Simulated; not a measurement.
**1T-HgBrI monolayer in a perpendicular field**

Aim: how the 1T-HgBrI monolayer screens a field along its normal, and what the field does to its bands. A positive field points along +c.

Main program and level: unnamed code; plane-wave DFT, PBE-D3(BJ), built-in PAW (set soft_1); PAW set soft_1.

## (1) Starting point

The cell holds 3 atoms: 1 I, 1 Hg and 1 Br. Its edges and angles: a = 3.576 Å, b = 3.576 Å, c = 37.047 Å, α = 90.0°, β = 90.0°, γ = 120.0°. Vacuum lies along c.

## (2) Relaxation

The starting cell is a guess, so the in-plane lattice and the atoms are relaxed first, with the slab cut off from its images along the normal.

input.yaml reads:

```yaml
crystal:
  lattice:
    - [3.575914, 0.0, 0.0]
    - [-1.787957, 3.0968323657, 0.0]
    - [0.0, 0.0, 37.0467907673]
  atoms:
    - { symbol: I, position: [0.6666666667, 0.3333333333, 0.4588791538] }
    - { symbol: Hg, position: [0.0, 0.0, 0.5043243863] }
    - { symbol: Br, position: [0.3333333333, 0.6666666667, 0.5411208462] }
  periodic: [true, true, false]
kpoints:
  mp_grid: { grid: [12, 12, 1] }
hamiltonian:
  xc: pbe
  dispersion: d3bj
  pseudopotentials: { kind: paw, paw: { folder: soft_1 } }
scf:
  occupations: { method: fermi_dirac, width: 0.05 }
  convergence: { dr2_threshold: 1.0e-09 }
relax:
  f_tol: 0.004
  max_steps: 90
  cell: {}
output:
  write_potential: true
  write_density: true
  volumetric_format: npy
```

Started as:

```sh
dft run input.yaml --threads 2 --pin off --max-ram 3072MiB --backend cpu --events-out ev --progress --plain --runs-dir out
```

Numbers of over 12 decimals in the logs are rounded to 6 here.

The log of the run:

```text
Warning: relax.cell: scf.convergence.dr2_threshold = 1e-9 eV is looser than the 1.76243804535e-10 eV advised for a relaxation that steers and ends on the stress (1e-10 eV for each atom of the cell: 3, times the square of relax.cell.stress_2d_tol = 0.05 N/m over 13.0 Å (the atoms' height at the walk's start and 5 Å past either face), 3.832e-2 GPa, over a crystal's default 0.05). What an SCF threshold leaves in a stress goes as its square root, and in the free energy as the threshold itself, and one threshold admits the most on a small cell: [figures from the program's tests cut] Set scf.convergence.dr2_threshold to 1.76243804535e-10 eV or tighter. [rest of the remark cut]
Engine: dft, aarch64-unknown-linux-gnu
Pseudopotentials: kind: paw
Pseudopotential: I, paw, valence charge 17, recommended cutoff 420 eV (normal), soft_1/I.paw
Pseudopotential: Hg, paw, valence charge 20, recommended cutoff 420 eV (normal), soft_1/Hg.paw
Pseudopotential: Br, paw, valence charge 7, recommended cutoff 420 eV (normal), soft_1/Br.paw
Functional definition: PBE
  parameter kappa = 0.804
  parameter beta = 0.066725
  exchange = pbe_x(kappa = kappa, mu = beta*pi^2/3)
  correlation = pbe_c(beta = beta)
Crystal: 3 atoms, lattice volume = 410.256 Å³
Basis set: ecut = 420 eV, 7893 PW (Γ), exchange–correlation on 48×48×500 points (8 copies of the dense FFT grid, shifted against one another)
Bands: 27, of which v1, the nominal top of the filled ones, is band 22 counted from 1 (21 counted from 0)
Symmetry: 6 space group operations
Space group: P3m1 (ITA 156), of the structure as read, at distance tolerance 7.4e-5 Å
k-points: 19 of 144 (time reversal used)
Non-local potential: I, projectors of the file, l = 0: 2, l = 1: 2, l = 2: 2, l = 3: 1
Non-local potential: Hg, projectors of the file, l = 0: 3, l = 1: 2, l = 2: 2, l = 3: 1
Non-local potential: Br, projectors of the file, l = 0: 2, l = 1: 2, l = 2: 2
PAW form: soft (Blöchl's): semilocal exchange-correlation on the pseudo side does not see the compensation charge
PAW one-centre angular grid: I, 590 points (default); XC on 64 Gauss nodes
PAW one-centre angular grid: Hg, 590 points (default); XC on 64 Gauss nodes
PAW one-centre angular grid: Br, 110 points (default); XC on 64 Gauss nodes
Initial density: superposition of atomic densities (neutral atoms: chi_scale 0, normalization atom)
Initial wavefunctions: pseudopotential atomic-orbital guess
Functional: x = pbe(κ = 0.804, μ = 0.219515), c = pbe(β = 0.066725)
SCF iter   1: F=—  HF=-24110.946036 eV  |F-HF|=—  |Δ(HF+E_count)|=         —  Δρ=1.26e-2  dr2=1.65e0  ethr=3.10e-3  ⟨swp⟩=19.5  Hψ=4622  notcnv=0
preconditioner: auto → Resta (q_TF=auto, 1.881 Å⁻¹)  ε∞=1.6  [insulator: Δε(μ)=1.465 eV  Ē_g=11.727 eV  σ=0.050 eV  W_gap=1.00  n_scr=22 (ndim 8)  ℏωp=9.3 eV  f_vac=0.808  D(μ)=0.00/eV (n_scr^D=0)  ε∞_Penn≈1.6  vacuum switching on, ρ_ref=1.0e-2 e/Å³]
SCF iter   2: F=—  HF=-24110.569703 eV  |F-HF|=—  |Δ(HF+E_count)|=   3.76e-1  Δρ=6.12e-3  dr2=4.78e-1  ethr=3.10e-3  ⟨swp⟩=5.6  Hψ=1422  notcnv=0  defer=13
SCF iter   3: F=—  HF=-24110.512276 eV  |F-HF|=—  |Δ(HF+E_count)|=   5.74e-2  Δρ=3.13e-3  dr2=1.91e-1  ethr=1.09e-3  ⟨swp⟩=5.8  Hψ=1336  notcnv=0  defer=11
SCF iter   4: F=—  HF=-24110.485576 eV  |F-HF|=—  |Δ(HF+E_count)|=   2.67e-2  Δρ=1.66e-3  dr2=1.29e-2  ethr=4.34e-4  ⟨swp⟩=5.8  Hψ=1361  notcnv=0  defer=13
SCF iter   5: F=—  HF=-24110.483634 eV  |F-HF|=—  |Δ(HF+E_count)|=   1.94e-3  Δρ=6.94e-4  dr2=1.69e-3  ethr=2.93e-5  ⟨swp⟩=3.7  Hψ=1182  notcnv=0  defer=12
SCF iter   6: F=—  HF=-24110.483475 eV  |F-HF|=—  |Δ(HF+E_count)|=   1.59e-4  Δρ=2.03e-4  dr2=1.77e-4  ethr=3.84e-6  ⟨swp⟩=3.6  Hψ=1014  notcnv=0  defer=13
SCF iter   7: F=—  HF=-24110.483473 eV  |F-HF|=—  |Δ(HF+E_count)|=   1.94e-6  Δρ=5.97e-5  dr2=1.67e-5  ethr=4.02e-7  ⟨swp⟩=3.1  Hψ=1025  notcnv=0  defer=12
SCF iter   8: F=—  HF=-24110.483466 eV  |F-HF|=—  |Δ(HF+E_count)|=   7.05e-6  Δρ=1.22e-5  dr2=1.25e-6  ethr=3.80e-8  ⟨swp⟩=3.6  Hψ=1206  notcnv=0  defer=12
SCF iter   9: F=—  HF=-24110.483447 eV  |F-HF|=—  |Δ(HF+E_count)|=   1.94e-5  Δρ=4.23e-6  dr2=1.35e-7  ethr=2.85e-9  ⟨swp⟩=3.1  Hψ=990  notcnv=0  defer=12
SCF iter  10: F=—  HF=-24110.483447 eV  |F-HF|=—  |Δ(HF+E_count)|=   1.14e-9  Δρ=1.13e-6  dr2=1.24e-8  ethr=3.06e-10  ⟨swp⟩=3.4  Hψ=1045  notcnv=0  defer=12
SCF iter  11: F=-24110.483447 eV  HF=-24110.483447 eV  |F-HF|=2.18e-11  |Δ(HF+E_count)|=   1.12e-9  Δρ=2.64e-7  dr2=3.86e-10  ethr=2.27e-12  ⟨swp⟩=11.9  Hψ=4968  notcnv=0
SCF 1 converged in 11 iterations: F = -24110.483447 eV  dr2 = 3.86e-10
  greatest PAW one-centre occupation: 1.000 electrons in one spin orbital (limit 2), on the Hg atom at site 1 (counted from 0), in its partial waves of l = 0
relax step   1: F+E_penalty+E_count = -24110.48344672 eV  Δ(F+E_penalty+E_count) = +0.000e0 eV  max|allowed force component| = 5.241e0 eV/Å  Δτ_max = 0.0000 Å  P = +25.821 N/m  Ω = 410.256 Å³  fix = [c, alpha, beta]  reactions: c +0.000 N/m  (11 SCF iters, accepted)
Crystal: 3 atoms, lattice volume = 421.467 Å³
Basis set: ecut = 420 eV, 8127 PW (Γ), exchange–correlation on 48×48×500 points (8 copies of the dense FFT grid, shifted against one another)
Initial density: handed on by an earlier stage of this run
Initial wavefunctions: those handed on with the density
iter 1 solved again at ethr=6.59e-5 eV; its pass at ethr=3.10e-3 eV (dr2=2.90e-2 eV) is discarded
SCF iter   1: F=—  HF=-24112.150237 eV  |F-HF|=—  |Δ(HF+E_count)|=         —  Δρ=2.89e-3  dr2=2.82e-2  ethr=6.59e-5  ⟨swp⟩=3.3  Hψ=4536  notcnv=0
preconditioner: auto → Resta (q_TF=auto, 1.872 Å⁻¹)  ε∞=1.6  [insulator: Δε(μ)=0.631 eV  Ē_g=11.497 eV  σ=0.050 eV  W_gap=1.00  n_scr=22 (ndim 8)  ℏωp=9.2 eV  f_vac=0.799  D(μ)=0.00/eV (n_scr^D=0)  ε∞_Penn≈1.6  vacuum switching on, ρ_ref=9.6e-3 e/Å³]
SCF iter   2: F=—  HF=-24112.144339 eV  |F-HF|=—  |Δ(HF+E_count)|=   5.90e-3  Δρ=1.25e-3  dr2=4.98e-3  ethr=6.42e-5  ⟨swp⟩=3.0  Hψ=1167  notcnv=0  defer=4
SCF iter   3: F=—  HF=-24112.145101 eV  |F-HF|=—  |Δ(HF+E_count)|=   7.62e-4  Δρ=5.75e-4  dr2=8.55e-3  ethr=1.13e-5  ⟨swp⟩=3.7  Hψ=1178  notcnv=0  defer=4
SCF iter   4: F=—  HF=-24112.144278 eV  |F-HF|=—  |Δ(HF+E_count)|=   8.23e-4  Δρ=2.80e-4  dr2=8.48e-4  ethr=1.13e-5  ⟨swp⟩=3.6  Hψ=990  notcnv=0  defer=6
SCF iter   5: F=—  HF=-24112.144270 eV  |F-HF|=—  |Δ(HF+E_count)|=   7.84e-6  Δρ=9.62e-5  dr2=4.54e-5  ethr=1.93e-6  ⟨swp⟩=2.5  Hψ=745  notcnv=0  defer=6
SCF iter   6: F=—  HF=-24112.144277 eV  |F-HF|=—  |Δ(HF+E_count)|=   7.21e-6  Δρ=3.19e-5  dr2=3.21e-6  ethr=1.03e-7  ⟨swp⟩=3.3  Hψ=1023  notcnv=0  defer=6
[...]
relax step   9: F+E_penalty+E_count = -24113.36913717 eV  Δ(F+E_penalty+E_count) = -1.919e-6 eV  max|allowed force component| = 5.820e-5 eV/Å  Δτ_max = 0.0011 Å  P = -0.000 N/m  Ω = 547.383 Å³  energy of the carried Pulay correction = -5.038e-3 eV  fix = [c, alpha, beta]  reactions: c -0.000 N/m  (5 SCF iters, accepted)
relax step  10: F+E_penalty+E_count = -24113.39346220 eV  Δ(F+E_penalty+E_count) = -2.433e-2 eV  max|allowed force component| = 3.381e-4 eV/Å  Δτ_max = 0.0000 Å  P = +0.465 N/m  Ω = 547.383 Å³  fix = [c, alpha, beta]  reactions: c +0.000 N/m  stress off target by 4.65e-1 N/m on what of the cell is left free  SCF on the basis re-selected at this cell (its energy is not comparable with the rows above)  (9 SCF iters)
relax step  11: F+E_penalty+E_count = -24113.39839563 eV  Δ(F+E_penalty+E_count) = -4.933e-3 eV  max|allowed force component| = 2.504e-3 eV/Å  Δτ_max = 0.0189 Å  P = +0.150 N/m  Ω = 557.423 Å³  energy of the carried Pulay correction = -2.369e-4 eV  fix = [c, alpha, beta]  reactions: c +0.000 N/m  (8 SCF iters, accepted)
relax step  12: F+E_penalty+E_count = -24113.39885935 eV  Δ(F+E_penalty+E_count) = -4.637e-4 eV  max|allowed force component| = 3.342e-4 eV/Å  Δτ_max = 0.0114 Å  P = -0.031 N/m  Ω = 563.567 Å³  energy of the carried Pulay correction = -3.823e-4 eV  fix = [c, alpha, beta]  reactions: c -0.000 N/m  (8 SCF iters, accepted)
iter 1 solved again at ethr=1.35e-6 eV; its pass at ethr=3.10e-3 eV (dr2=5.95e-4 eV) is discarded
SCF iter   1: F=—  HF=-24113.395524 eV  |F-HF|=—  |Δ(HF+E_count)|=         —  Δρ=8.77e-5  dr2=1.24e-6  ethr=1.35e-6  ⟨swp⟩=5.4  Hψ=6092  notcnv=0
eigensolver tolerance schedule: the retry pair's looser diagonalisation over-reported the residual by 480.21 of it (diagonalisation noise at 0.27 of the residual, at the tolerance the schedule requests for it); recorded, not acted on — ethr = c·dr2/N_el stays at c = 1.0e-1
preconditioner: auto → Resta (q_TF=auto, 1.784 Å⁻¹)  ε∞=1.6  [insulator: Δε(μ)=1.576 eV  Ē_g=10.556 eV  σ=0.050 eV  W_gap=1.00  n_scr=50 (ndim 8)  ℏωp=8.0 eV  f_vac=0.805  D(μ)=0.00/eV (n_scr^D=0)  ε∞_Penn≈1.6  vacuum switching on, ρ_ref=8.1e-3 e/Å³]
SCF iter   2: F=—  HF=-24113.397832 eV  |F-HF|=—  |Δ(HF+E_count)|=   2.31e-3  Δρ=4.38e-5  dr2=3.19e-7  ethr=2.81e-9  ⟨swp⟩=4.2  Hψ=1419  notcnv=0
SCF iter   3: F=—  HF=-24113.399139 eV  |F-HF|=—  |Δ(HF+E_count)|=   1.31e-3  Δρ=7.04e-6  dr2=1.98e-7  ethr=7.25e-10  ⟨swp⟩=3.6  Hψ=1026  notcnv=0
SCF iter   4: F=—  HF=-24113.399206 eV  |F-HF|=—  |Δ(HF+E_count)|=   6.79e-5  Δρ=2.20e-6  dr2=5.93e-8  ethr=4.49e-10  ⟨swp⟩=3.1  Hψ=851  notcnv=0
SCF iter   5: F=—  HF=-24113.399218 eV  |F-HF|=—  |Δ(HF+E_count)|=   1.11e-5  Δρ=8.28e-7  dr2=1.49e-9  ethr=1.35e-10  ⟨swp⟩=2.1  Hψ=633  notcnv=0
iter 6 met the thresholds in force, and the SCF goes on: an eigenvalue changes by 29.61 meV, over its tolerance of 1.10 meV (output.eigenvalues, Limitations)
SCF iter   6: F=-24113.399221 eV  HF=-24113.399221 eV  |F-HF|=7.51e-7  |Δ(HF+E_count)|=   3.21e-6  Δρ=3.06e-7  dr2=3.27e-10  ethr=2.27e-12  ⟨swp⟩=23.1  Hψ=4721  notcnv=0
iter 7 met the thresholds in force, and the SCF goes on: an eigenvalue changes by 10.23 meV, over its tolerance of 1.03 meV (output.eigenvalues, Limitations)
SCF iter   7: F=-24113.399221 eV  HF=-24113.399221 eV  |F-HF|=8.41e-8  |Δ(HF+E_count)|=   6.67e-7  Δρ=8.91e-8  dr2=6.99e-11  ethr=1.00e-12  ⟨swp⟩=15.3  Hψ=3523  notcnv=0
Mixer restart at iter 7: flushing history
SCF iter   8: F=-24113.399221 eV  HF=-24113.399221 eV  |F-HF|=1.17e-9  |Δ(HF+E_count)|=   8.43e-8  Δρ=1.30e-7  dr2=1.14e-9  ethr=1.00e-12  ⟨swp⟩=2.0  Hψ=736  notcnv=0  κ⁻¹=1.0e0(r=1)
SCF iter   9: F=-24113.399221 eV  HF=-24113.399221 eV  |F-HF|=7.28e-12  |Δ(HF+E_count)|=  2.29e-10  Δρ=6.27e-8  dr2=9.03e-11  ethr=1.00e-12  ⟨swp⟩=14.2  Hψ=3369  notcnv=0
SCF 13 converged in 9 iterations: F = -24113.399221 eV  dr2 = 9.03e-11
relax step  13: F+E_penalty+E_count = -24113.39922149 eV  Δ(F+E_penalty+E_count) = -3.621e-4 eV  max|allowed force component| = 3.602e-4 eV/Å  Δτ_max = 0.0000 Å  P = -0.033 N/m  Ω = 563.567 Å³  fix = [c, alpha, beta]  reactions: c -0.000 N/m  stress off target by 3.29e-2 N/m on what of the cell is left free  SCF on the basis re-selected at this cell (its energy is not comparable with the rows above)  (9 SCF iters)
basis re-selected at this cell: Δ(F+E_penalty+E_count) = -3.621e-4 eV, ΔP = -0.002 N/m vs the last step (what re-selecting the basis moved, of the pressure what is left beyond the Pulay correction that the steps carried, after the strain that the cell walked since its last selection, with what the two solves' SCF thresholds leave and, on support functions, any second-order correction that the steps lacked; it is no m [...]
WARN: The output density's exchange-correlation potential varies sharply where the density is thin. Do not read a vacuum level from v_tot or v_xc, or from such a field of the output density. On a cell that repeats whose density bears no net charge and no dipole along the vacuum's axis use v_es (v_loc + v_h of the components); under efield.dipole_correction with no amplitude use v_es + v_field, which holds any externa [...]
SCF converged after 9 iterations
an eigenvalue changed by more than its tolerance at an iteration that met the thresholds in force, so the SCF went on 2 times, its first undamped step at iteration 7: the last check found none over its tolerance
Free energy (F): -24113.399221 eV
Harris-Foulkes:  -24113.399221 eV  (|F-HF|=7.28e-12)
Internal energy: -24113.399221 eV  (E = F + TS)
E sigma→0 (E₀):  -24113.399221 eV
Entropy (-TS):   -0.000000 eV (-0.000 meV/atom)
Fermi energy:    -5.476215 eV
--- Per-component energies (eV) ---
  E_band       = -1447.587485
  E_kinetic    = 863.937859
  E_local      = -94936.959907  (includes V_loc(G=0)·N_el)
  E_nonlocal   = 249.965837
  E_hartree    = 46814.564753
  E_xc         = -513.191558
  E_vxc        = -466.865136  (∫ρ·V_xc dr)
  E_paw        = -17053.726548  (= ΣΔE_a)
  E_vpaw       = -786.793516  (= ΣTr[D̂ρ^β])
  E_aug_tail   = -0.002006  (compensation charges beyond the density's cutoff)
  E_ewald      = 40462.686675
  E_disp       = -0.674326  (pairwise vdW)
  E_smearing   = -0.000000  (= −TS)
  E_closure    = 0.000000  (closes the sum)
  Σ components = -24113.399221   (vs F -24113.399221, Δ=0.00e0)
--- Forces (eV/Å), atoms counted from 1 ---
  atom   1  I      0.00000000    -0.00000000     0.00035219
  atom   2  Hg     0.00000000     0.00000000    -0.00035981
  atom   3  Br    -0.00000000     0.00000000     0.00000884
  max |Σ_I F_I| component: 1.22e-6 eV/Å
--- 2D stress c σ (N/m, compression-positive) ---
       -0.032894       0.000000      -0.000000
        0.000000      -0.032894       0.000000
       -0.000000       0.000000      -0.000000
  P = ½ c Tr σ = -0.0329 N/m
--- Band table (eV; the first three rows and the last of 19) ---
  k-point 0: bands = [... 18 lower, -7.3253, -7.3253, -6.2702, -6.2702, -4.5809, -1.7409, -0.5987, -0.1185, ... 1 higher]
  k-point 1: bands = [... 18 lower, -7.4878, -7.3674, -6.5221, -6.3066, -4.4102, -1.4715, -0.5978, -0.1507, ... 1 higher]
  k-point 2: bands = [... 18 lower, -7.4905, -7.4655, -7.0218, -6.3905, -4.1432, -1.1245, -0.5339, -0.0372, ... 1 higher]
  k-point 18: bands = [... 18 lower, -8.6805, -8.5634, -7.1685, -6.8684, -4.1847, -0.3038, 0.2308, 1.2868, ... 1 higher]
  the weakly bound empty levels are not read free of the cell's end (no_gap_told)
--- Relaxed structure (11 steps of the walk, 11 accepted, 2 SCFs on fresh bases) ---
  F+E_penalty+E_count = -24113.39922149 eV   max|allowed force component| = 3.602e-4 eV/Å   (the final SCF, on the basis selected at the relaxed cell)
  cell:  # Å, volume = 563.5674 Å³
    - [4.191141, 0, 0]
    - [-2.095571, 3.629635, 0]
    - [0, 0, 37.0467907673]
  atoms:
    - { symbol: I, position: [0.666667, 0.333333, 0.455230] }
    - { symbol: Hg, position: [0, 0, 0.503454] }
    - { symbol: Br, position: [0.333333, 0.666667, 0.545640] }
```

Run time: 2.4 min. Hardware: 2 threads of Arm Neoverse V2, shared host; peak memory 0.78 GiB.

Step by step:

```
step  energy less that of the first step (eV)  largest force component (eV/Å)  volume (Å³)
   1                                   0.0000                          5.2410       410.26
   2                                  -1.6608                          2.4425       421.47
   3                                  -2.4982                          0.9131       462.97
   4                                  -2.8102                          0.2831       506.33
   5                                  -2.8838                          0.0610       540.95
   6                                  -2.8856                          0.0308       547.44
   7                                  -2.8857                          0.0079       547.44
   8                                  -2.8857                          0.0047       547.31
   9                                  -2.8857                          0.0001       547.38
 10*                                  -2.9100                          0.0003       547.38
  11                                  -2.9149                          0.0025       557.42
  12                                  -2.9154                          0.0003       563.57
 13*                                  -2.9158                          0.0004       563.57
```

Relaxation steps marked * repeat the geometry before them on a plane-wave basis chosen anew for their cell, so energy and pressure can jump there.

The run keeps the 6 symmetry operations that it works with, so distortions that break them were not tested.

| cell as run | before | after | change |
| --- | --- | --- | --- |
| a (Å) | 3.576 | 4.191 | +17.2 % |
| b (Å) | 3.576 | 4.191 | +17.2 % |

The atoms that moved most (Å, along periodic axes as changes of fractional coordinates times the final cell, across vacuum about the mean position):

```csv
atom,dx,dy,dz,length
Br3,0.000,0.000,0.167,0.167
I1,0.000,0.000,-0.135,0.135
Hg2,0.000,0.000,-0.032,0.032
```

The relaxed structure:

```cif
data_structure
_symmetry_space_group_name_H-M 'P 1'
_symmetry_Int_Tables_number 1
_cell_length_a 4.1911
_cell_length_b 4.1911
_cell_length_c 37.0468
_cell_angle_alpha 90.000
_cell_angle_beta 90.000
_cell_angle_gamma 120.000
_cell_volume 563.57
loop_
_atom_site_label
_atom_site_type_symbol
_atom_site_fract_x
_atom_site_fract_y
_atom_site_fract_z
_atom_site_occupancy
I1 I 0.66667 0.33333 0.45523 1
Hg2 Hg 0.00000 0.00000 0.50345 1
Br3 Br 0.33333 0.66667 0.54564 1
```

The lattice constant a goes from 3.576 to 4.191 Å.

(Part 1 of 2 ends here.)

[Logs are printed without paths, hosts, clocks, repeated set-up lines and the standing remarks that a program may print on its own settings, such as how far it seeks lower states.]

[Hosts, paths, dates, database ids (printed as entryN), source tags and the programs' standing remarks are cut or masked in the printed files.]

[Maps of the electrostatic potential energy from the program leave out the sawtooth potential of an applied field or a dipole correction, so their vacuum need not be flat; planar profiles and work functions include it.]
